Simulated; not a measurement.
# H-capped ZnSe nanowire along [110] (100 atoms): cost and accuracy of settings, part 2 of 3

One fixed geometry of H-capped ZnSe nanowire along [110] (100 atoms) is solved on a ladder of settings. A setting counts as converged where the r.m.s. difference of forces stays under 1 % of the r.m.s. force.

Kohn-Sham DFT, PBE, PAW (set soft_2, large core), plane waves.

The cell: 32 Zn, 28 Se and 40 H. Caps of real hydrogen don't mimic the fractional bonds of a polar compound. Beside vacuum, support functions can miss their usual error bounds without a warning.

So far. Step 3 (Γ point alone): Forces differ from the reference by 145 meV/Å r.m.s., 29 % of their size, far over a tolerance of 1 %; the energy by +52 meV/atom. The setting is coarser than the default on purpose.

**4. Support functions low**

The cell is solved in localised support functions.

This step: Kohn-Sham DFT, PBE, PAW (set soft_2, large core), localised support functions (low).

Input file input.yaml:

```yaml
crystal:
  lattice:
    - [22.12579, 0.0, 0.0]
    - [0.0, 23.55478, 0.0]
    - [0.0, 0.0, 8.01576]
  atoms:
    [... the 100 atom lines of step 2 ...]
kpoints:
  mp_grid: { grid: [1, 1, 2] }
hamiltonian:
  xc: pbe
  pseudopotentials: { kind: paw, core: large }
scf:
  occupations: { method: fermi_dirac, width: 0.05 }
  eigensolver: { kind: { support_functions: { accuracy: low } } }
  mixing: { beta: 0.2 }
  max_iter: 150
output:
  forces: true
  eigenvalues: true
```

Run with:

```console
$ dft run input.yaml --threads 8 --pin off --max-ram 15872MiB --backend cpu --events-out ev --progress --plain --runs-dir out
```

Numbers of over 12 decimals in the logs are rounded to 6 here.

The log of the run:

```text
Warning: scf.eigensolver.kind.support_functions: disabling space-group detection — the functions' gradient is summed over unrotated k-points, so no spatial operation reduces the k-mesh or symmetrises the density; time reversal is kept, so that k and −k are solved as one point where they differ and the mesh holds both, and exact exchange and, on two spinor components, a DFT+U term hold to it where the run has them: [...]
settings of this run that can trade accuracy for cost: scf.eigensolver.kind.support_functions; scf.eigensolver.kind.support_functions.accuracy: low [...]
[...]
Crystal: 100 atoms, lattice volume = 4177.559 Å³
Basis set: ecut = 420 eV, 81689 PW (Γ), exchange–correlation on 300×320×108 points (8 copies of the dense FFT grid, shifted against one another)
Bands: 356, of which v1, the nominal top of the filled ones, is band 296 counted from 1 (295 counted from 0)
Symmetry: 1 space group operations
k-points: 2
[...]
SCF iter   1: F=—  HF=-178982.208798 eV  |F-HF|=—  |Δ(HF+E_count)|=         —  Δρ=3.72e-2  dr2=8.22e1  ethr=1.00e-1
[...]
SCF iter  17: F=—  HF=-179037.388961 eV  |F-HF|=—  |Δ(HF+E_count)|=   1.15e-3  Δρ=3.11e-5  dr2=3.80e-5  ethr=1.32e-8  κ⁻¹=1.3e-4(r=7)
SCF iter  18: F=-179037.389938 eV  HF=-179037.389941 eV  |F-HF|=2.78e-6  |Δ(HF+E_count)|=   9.81e-4  Δρ=1.56e-5  dr2=1.26e-5  ethr=6.41e-9
SCF 1 converged in 18 iterations: F = -179037.407813 eV  dr2 = 1.26e-5
[...]
SCF converged after 18 iterations
Stability not checked: this state was not tested for a lower state beside it, because the mixer in use, unlike msr1, does not test its closes by its own steps (another_mixer; see scf.mixing.algorithm and scf.lower_state_search)
Free energy (F): -179037.407813 eV
[...]
Internal energy: -179037.231193 eV  (E = F + TS)
E sigma→0 (E₀):  -179037.319503 eV
Entropy (-TS):   -0.176620 eV (-1.766 meV/atom)
Fermi energy:    -0.897116 eV
[...]
Σ components = -179037.407813   (vs F -179037.407813, Δ=0.00e0)
--- Forces (eV/Å), atoms counted from 1 ---
  atom   1  Zn     0.18580900    -0.60007850     0.12308554
  atom   2  Se     1.04397731    -0.52005953     0.27640091
  atom   3  Zn    -0.12900988    -0.48082065    -0.29437578
  atom   4  Se    -0.00636555     0.40993116    -0.03936305
[...]
atom 100  H      0.93063695     1.35551351     0.02930775
  max |Σ_I F_I| component: 1.52e-3 eV/Å
--- Band table (eV) ---
[...]
```

Elapsed: 2 min, on 8 threads of Arm Neoverse V2, shared host; peak memory 4.9 GiB.

The program notes that the band table was not solved further than the SCF left it and it switched symmetry off.

Keys that differ from the reference: support_functions.accuracy = "low", scf.max_iter = 150 and scf.mixing.beta = 0.2.

Forces differ from the reference by 1.6 meV/Å r.m.s., 0.32 % of their size, within a tolerance of 1 %; the energy by -2.0 meV/atom.

**5. Dispersion D3(BJ)+ATM**

Semilocal functionals miss long-range dispersion, so a term for it is added. Such a term doesn't depend on the density, so the levels stay.

This step: Kohn-Sham DFT, PBE+D3(BJ) with three-body term, PAW (set soft_2, large core), plane waves.

Input file input.yaml:

```yaml
crystal:
  lattice:
    - [22.12579, 0.0, 0.0]
    - [0.0, 23.55478, 0.0]
    - [0.0, 0.0, 8.01576]
  atoms:
    [... the 100 atom lines of step 2 ...]
kpoints:
  mp_grid: { grid: [1, 1, 2] }
hamiltonian:
  xc: pbe
  pseudopotentials: { kind: paw, core: large }
  dispersion: d3bjatm
scf:
  occupations: { method: fermi_dirac, width: 0.05 }
output:
  forces: true
  populations: true
  dos:
    method: { smearing: { sigma: 0.15 } }
    de: 0.1
    projected:
      site_lists:
        H: [H]
        Se: [Se]
        Zn: [Zn]
        wire: [0, 1, 2, 3, 4, 5, 6, 7, 8, 9, 10, 11, 12, 13, 14, 15, 16, 17, 18, 19, 20, 21, 22, 23, 24, 25, 26, 27, 28, 29, 30, 31, 32, 33, 34, 35, 36, 37, 38, 39, 40, 41, 42, 43, 44, 45, 46, 47, 48, 49, 50, 51, 52, 53, 54, 55, 56, 57, 58, 59]
        hydrogen: [60, 61, 62, 63, 64, 65, 66, 67, 68, 69, 70, 71, 72, 73, 74, 75, 76, 77, 78, 79, 80, 81, 82, 83, 84, 85, 86, 87, 88, 89, 90, 91, 92, 93, 94, 95, 96, 97, 98, 99]
  eigenvalues: true
```

The log of the run:

```text
[...]
Crystal: 100 atoms, lattice volume = 4177.559 Å³
Basis set: ecut = 420 eV, 81689 PW (Γ), exchange–correlation on 300×320×108 points (8 copies of the dense FFT grid, shifted against one another)
Bands: 396, of which v1, the nominal top of the filled ones, is band 296 counted from 1 (295 counted from 0)
Symmetry: 1 space group operations
[...]
k-points: 2
[...]
SCF iter   1: F=—  HF=-179072.665744 eV  |F-HF|=—  |Δ(HF+E_count)|=         —  Δρ=3.45e-2  dr2=7.02e1  ethr=3.10e-3  ⟨swp⟩=8.5  Hψ=4497  notcnv=0  defer=129
[...]
SCF iter  26: F=—  HF=-179051.867780 eV  |F-HF|=—  |Δ(HF+E_count)|=   8.86e-8  Δρ=1.25e-6  dr2=1.62e-7  ethr=6.83e-11  ⟨swp⟩=2.0  Hψ=1150  notcnv=0  defer=180
SCF iter  27: F=-179051.867781 eV  HF=-179051.867780 eV  |F-HF|=6.83e-8  |Δ(HF+E_count)|=   1.23e-7  Δρ=9.31e-7  dr2=5.59e-8  ethr=1.69e-11  ⟨swp⟩=24.5  Hψ=6386  notcnv=0
SCF 1 converged in 27 iterations: F = -179051.867781 eV  dr2 = 5.59e-8
[...]
SCF converged after 27 iterations
Free energy (F): -179051.867781 eV
[...]
Internal energy: -179051.691172 eV  (E = F + TS)
E sigma→0 (E₀):  -179051.779476 eV
Entropy (-TS):   -0.176609 eV (-1.766 meV/atom)
Fermi energy:    -0.896554 eV
[...]
Σ components = -179051.867781   (vs F -179051.867781, Δ=0.00e0)
--- Forces (eV/Å), atoms counted from 1 ---
  atom   1  Zn     0.24048855    -0.54517932     0.12328267
  atom   2  Se     1.08497522    -0.43261243     0.27607323
  atom   3  Zn    -0.07448691    -0.42594626    -0.29423066
  atom   4  Se     0.03413832     0.49714735    -0.03981318
[...]
atom 100  H      0.91938503     1.34686064     0.02962467
  max |Σ_I F_I| component: 1.87e-4 eV/Å
--- Band table (eV) ---
[...]
--- Löwdin populations: 100 sites ---
  site symbol       q [e]
     0     Zn     10.7535
     1     Se      6.6095
     2     Zn     10.7565
[...]
99      H      0.8224
  spilling = 0.012866 (of n_electrons = 592.000000)
```

Elapsed: 2.6 min, on 8 threads; peak memory 9.2 GiB.

Forces differ from the reference by 31 meV/Å r.m.s., 6.2 % of their size.

**6. Accuracy high**

The program's preset is set to high. The cutoff stays at 420 eV, so this doesn't test the plane-wave basis.

This step: Kohn-Sham DFT, PBE, PAW (set soft_2, large core), plane waves.

input.yaml: that of step 5 with these lines changed.

```diff
@@ -12,3 +12,2 @@
   pseudopotentials: { kind: paw, core: large }
-  dispersion: d3bjatm
 scf:
@@ -17,3 +16,3 @@
   forces: true
-  populations: true
+  populations: intrinsic
   dos:
@@ -29 +28,2 @@
   eigenvalues: true
+accuracy: high
```

The log of the run:

```text
[...]
Crystal: 100 atoms, lattice volume = 4177.559 Å³
Basis set: ecut = 420 eV, 81689 PW (Γ), exchange–correlation on 360×360×128 points (8 copies of the dense FFT grid, shifted against one another)
Bands: 396, of which v1, the nominal top of the filled ones, is band 296 counted from 1 (295 counted from 0)
Symmetry: 1 space group operations
[...]
k-points: 2
[...]
SCF iter   1: F=—  HF=-179058.001744 eV  |F-HF|=—  |Δ(HF+E_count)|=         —  Δρ=3.45e-2  dr2=7.02e1  ethr=3.10e-3  ⟨swp⟩=8.5  Hψ=4497  notcnv=0  defer=129
[...]
SCF iter  27: F=—  HF=-179037.203810 eV  |F-HF|=—  |Δ(HF+E_count)|=   5.14e-8  Δρ=1.24e-6  dr2=1.08e-7  ethr=1.69e-11  ⟨swp⟩=24.0  Hψ=6430  notcnv=0
SCF iter  28: F=-179037.203810 eV  HF=-179037.203810 eV  |F-HF|=6.88e-8  |Δ(HF+E_count)|=   3.08e-8  Δρ=7.67e-7  dr2=3.96e-8  ethr=1.69e-11  ⟨swp⟩=5.0  Hψ=2540  notcnv=0
SCF 1 converged in 28 iterations: F = -179037.203810 eV  dr2 = 3.96e-8
[...]
SCF converged after 28 iterations
Free energy (F): -179037.203810 eV
[...]
Internal energy: -179037.027203 eV  (E = F + TS)
E sigma→0 (E₀):  -179037.115507 eV
Entropy (-TS):   -0.176607 eV (-1.766 meV/atom)
Fermi energy:    -0.896558 eV
[...]
Σ components = -179037.203810   (vs F -179037.203810, Δ=0.00e0)
--- Forces (eV/Å), atoms counted from 1 ---
  atom   1  Zn     0.18818672    -0.59914645     0.12311745
  atom   2  Se     1.04198930    -0.51693051     0.27619903
  atom   3  Zn    -0.12727625    -0.47913179    -0.29423226
  atom   4  Se    -0.00879197     0.41342654    -0.03965294
[...]
atom 100  H      0.93369918     1.35944310     0.02936492
  max |Σ_I F_I| component: 1.09e-4 eV/Å
--- Band table (eV) ---
[...]
--- intrinsic populations: 100 sites ---
  site symbol       q [e]
     0     Zn     10.7889
     1     Se      6.7467
     2     Zn     10.7917
[...]
99      H      0.8538
  spilling = 0.000000 (of n_electrons = 592.000000)
```

It took 2.7 min on 8 threads; peak memory 9.5 GiB; 20 min of CPU time.

Forces differ from the reference by 0.006 meV/Å r.m.s., 0.0011 % of their size, well within a tolerance of 1 %.

**7. Small-core PAW**

The potentials are swapped, which tests an error that a higher cutoff doesn't remove. The valence count goes from 592 to 872 electrons, so the frozen core changes too.

This step: Kohn-Sham DFT, PBE, PAW (set soft_2), plane waves.

input.yaml: that of step 6 with these lines changed.

```diff
@@ -11,3 +11,3 @@
   xc: pbe
-  pseudopotentials: { kind: paw, core: large }
+  pseudopotentials: { kind: paw }
 scf:
@@ -18,3 +18,3 @@
   dos:
-    method: { smearing: { sigma: 0.15 } }
+    method: { smearing: { sigma: 0.08 } }
     de: 0.1
@@ -28,2 +28 @@
   eigenvalues: true
-accuracy: high
```

The log of the run:

```text
[...]
Crystal: 100 atoms, lattice volume = 4177.559 Å³
Basis set: ecut = 420 eV, 81689 PW (Γ), exchange–correlation on 300×320×108 points (8 copies of the dense FFT grid, shifted against one another)
Bands: 536, of which v1, the nominal top of the filled ones, is band 436 counted from 1 (435 counted from 0)
Symmetry: 1 space group operations
[...]
k-points: 2
[...]
SCF iter   1: F=—  HF=-259981.848936 eV  |F-HF|=—  |Δ(HF+E_count)|=         —  Δρ=3.70e-3  dr2=5.28e0  ethr=1.77e-3  ⟨swp⟩=7.0  Hψ=4342  notcnv=0  defer=133
[...]
SCF iter  20: F=—  HF=-259981.463533 eV  |F-HF|=—  |Δ(HF+E_count)|=   3.52e-7  Δρ=1.77e-6  dr2=2.07e-7  ethr=4.03e-11  ⟨swp⟩=2.0  Hψ=1429  notcnv=0  defer=180
SCF iter  21: F=-259981.463533 eV  HF=-259981.463533 eV  |F-HF|=8.60e-8  |Δ(HF+E_count)|=   8.44e-8  Δρ=1.12e-6  dr2=8.28e-8  ethr=1.15e-11  ⟨swp⟩=17.5  Hψ=6576  notcnv=0
SCF 1 converged in 21 iterations: F = -259981.463533 eV  dr2 = 8.28e-8
[...]
SCF converged after 21 iterations
Free energy (F): -259981.463533 eV
[...]
Internal energy: -259981.287028 eV  (E = F + TS)
E sigma→0 (E₀):  -259981.375280 eV
Entropy (-TS):   -0.176505 eV (-1.765 meV/atom)
Fermi energy:    -0.521452 eV
[...]
Σ components = -259981.463533   (vs F -259981.463533, Δ=0.00e0)
--- Forces (eV/Å), atoms counted from 1 ---
  atom   1  Zn     0.19045326    -0.59969958     0.12288994
  atom   2  Se     1.04256577    -0.51769450     0.27617996
  atom   3  Zn    -0.12460716    -0.47968150    -0.29366345
  atom   4  Se    -0.00710550     0.41119393    -0.03962994
[...]
atom 100  H      0.92830602     1.35220715     0.02915939
  max |Σ_I F_I| component: 1.62e-4 eV/Å
--- Band table (eV) ---
[...]
--- intrinsic populations: 100 sites ---
  site symbol       q [e]
     0     Zn     10.7975
     1     Se     16.7157
     2     Zn     10.8006
[...]
99      H      0.8775
  spilling = -0.000000 (of n_electrons = 872.000000)
```

Wall time 3.2 min (8 threads); peak memory 11 GiB.

Forces differ from the reference by 1.6 meV/Å r.m.s., 0.32 % of their size.

**8. The ladder side by side**

Each row is set against the plane-wave reference (Kohn-Sham DFT, PBE, PAW (set soft_2, large core), plane waves; r.m.s. force component 0.503 eV/Å). Energies are set beside the reference only for runs with its functional, potentials and electron count. Times are for 8 threads of Arm Neoverse V2, shared host. The reference's time includes the DOS, ELF and grids, which some other runs skip.

| run | Δ force, r.m.s. (meV/Å) | share of r.m.s. force (%) | Δ energy (meV/atom) | cycles | time | host memory (GiB) |
| --- | --- | --- | --- | --- | --- | --- |
| reference | - | - | - | 27 | 2.7 min | 9.2 |
| Γ point alone | 145 | 28.9 | 52.1 | 27 | 69 s | 4.7 |
| support functions low | 1.61 | 0.320 | -2.04 | 18 | 2 min | 4.9 |
| dispersion D3(BJ)+ATM | 31.3 | 6.23 | - | 27 | 2.6 min | 9.2 |
| accuracy high | 0.006 | 0.0011 | 0 | 28 | 2.7 min | 9.5 |
| small-core PAW | 1.61 | 0.320 | - | 21 | 3.2 min | 11 |

**9. What the reference run shows**

With the settings judged, the reference run is read for its physics.

Length of the force by element:

```csv
element,coordination,atoms,mean length of the force (eV/Å),spread,least,most
H,all,40,0.886,0.512,0.126,1.95
Se,all,28,0.699,0.428,0.260,2.34
Zn,all,32,0.601,0.333,0.196,1.39
```

Löwdin charges by element (they lack the spilled electrons, 0.076 e an atom on average):

```
element  coordination  atoms  mean charge (e)  spread   least    most
      H           all     40           -0.197   0.251  -0.524   0.185
     Se           all     28           -0.865   0.228   -1.08  -0.592
     Zn           all     32             1.24  0.0166    1.20    1.26
```

By region:

| region | atoms | mean length of the force (eV/Å) |
| --- | --- | --- |
| wire | 60 | 0.646 |
| hydrogen | 40 | 0.886 |

Density of states as counts of states in windows of 1 eV (from the Fermi level), total and the larger projections:

| from (eV) | to (eV) | total | wire | Zn d | Se p | H s | hydrogen | Zn s |
| --- | --- | --- | --- | --- | --- | --- | --- | --- |
| -16 | -15 | 8.4 | 7.1 | 0.1 | 0.1 | 1.2 | 1.2 | 0.7 |
| -15 | -14 | 14.6 | 12.7 | 0.2 | 0.1 | 1.8 | 1.8 | 1.1 |
| -14 | -13 | 27.7 | 27.1 | 0.8 | 0.1 | 0.4 | 0.4 | 2.6 |
| -13 | -12 | 5.4 | 5.3 | 0.2 | 0.0 | 0.0 | 0.0 | 0.3 |
| -12 | -9 | 0.0 | 0.0 | 0.0 | 0.0 | 0.0 | 0.0 | 0.0 |
| -9 | -8 | 30.8 | 30.0 | 27.1 | 2.7 | 0.6 | 0.6 | 0.2 |
| -8 | -7 | 168.9 | 162.4 | 147.4 | 12.4 | 6.0 | 6.0 | 2.3 |
| -7 | -6 | 146.8 | 141.9 | 124.9 | 12.2 | 4.4 | 4.4 | 4.0 |
| -6 | -5 | 36.8 | 32.4 | 6.1 | 17.1 | 3.9 | 3.9 | 7.8 |
| -5 | -4 | 21.2 | 17.6 | 2.6 | 10.9 | 3.0 | 3.0 | 2.8 |
| -4 | -3 | 44.0 | 36.9 | 3.6 | 31.4 | 5.7 | 5.7 | 1.2 |
| -3 | -2 | 46.3 | 39.4 | 3.2 | 35.1 | 5.2 | 5.2 | 0.8 |
| -2 | -1 | 31.3 | 20.7 | 2.0 | 17.5 | 9.3 | 9.3 | 1.1 |
| -1 | 0 | 10.7 | 2.9 | 0.5 | 1.5 | 6.8 | 6.8 | 0.8 |
| 0 | 1 | 5.7 | 0.8 | 0.2 | 0.2 | 4.2 | 4.2 | 0.3 |
| 1 | 2 | 11.8 | 5.5 | 0.1 | 1.8 | 3.8 | 3.8 | 2.5 |
| 2 | 3 | 33.6 | 15.3 | 0.1 | 6.2 | 5.4 | 5.4 | 7.3 |
| 3 | 4 | 43.0 | 15.0 | 0.1 | 6.4 | 4.5 | 4.5 | 7.6 |
| 4 | 5 | 46.0 | 8.2 | 0.1 | 3.4 | 2.3 | 2.3 | 4.5 |

The levels nearest the highest filled one (over half full), pooled over k-points and spins:

```csv
level less the highest filled one (eV),occupation
-0.217,1.98
-0.172,1.95
-0.088,1.76
-0.0666,1.66
-0.0619,1.63
0,1.13
0.0182,0.946
0.0191,0.937
0.817,0
0.840,0
0.862,0
0.888,0
```

Electrostatic potential energy in the ca plane at fractional y = 0.414, with atoms of Zn and Se and H within 0.2 Å of it. With pseudopotentials it is smooth inside the atoms' cores, unlike the true potential.

Values in eV, 13 rows by 16 columns, each cell a mean:
```
  5   5   5   5   5   5   5   5   5   5   5   5   5   5   5   5
  5   5   5   5   5   5   5   5   5   5   5   5   5   5   5   5
  1 -14  -9 -11 -12  -6 -14  -4   1 -15  -8 -11 -12  -6 -14  -5
  3   2  -7 -22 -25 -12   0   3   3   1  -7 -21 -24 -12   0   3
  1   2   2   2   2   2   2   1   1   2   2   2   2   2   2   1
-47 -30  -3  -1  -1  -1 -11 -42 -46 -31  -4  -1  -1  -1 -14 -43
 -4  -2 -11 -31 -36 -20  -3  -3  -5  -2 -11 -31 -36 -20  -3  -3
  3   3   2   2   1   2   3   3   3   3   2   2   1   2   3   3
-28 -16   0   3   3   2  -9 -27 -29 -15   0   3   3   2  -8 -26
-22 -12 -11 -27 -29 -15  -7 -20 -22 -11 -11 -26 -29 -15  -8 -20
  4   3   0  -6  -7  -1   3   4   4   3   0  -6  -7  -1   3   4
  5   5   5   5   5   5   5   5   5   5   5   5   5   5   5   5
  5   5   5   5   5   5   5   5   5   5   5   5   5   5   5   5
```
Columns run along c (8.0 Å; values clipped at the 3rd and 97th percentile), rows up along a (22.1 Å). Atoms in or near the plane, at fractional coordinates: Zn at (0.24, 0.24), Se at (0.00, 0.31), Zn at (0.75, 0.24), Se at (0.50, 0.31), Zn at (0.25, 0.50), Se at (0.00, 0.56), Zn at (0.75, 0.50), Se at (0.51, 0.56), Zn at (0.25, 0.76), Zn at (0.75, 0.76), H at (0.10, 0.80), H at (0.41, 0.80), H at (0.91, 0.80), H at (0.59, 0.80).

(Part 2 of 3 ends here.)

[Logs are printed without paths, hosts, clocks, repeated set-up lines and the standing remarks that a program may print on its own settings, such as how far it seeks lower states.]

[Hosts, paths, dates, database ids (printed as entryN), source tags and the programs' standing remarks are cut or masked in the printed files.]
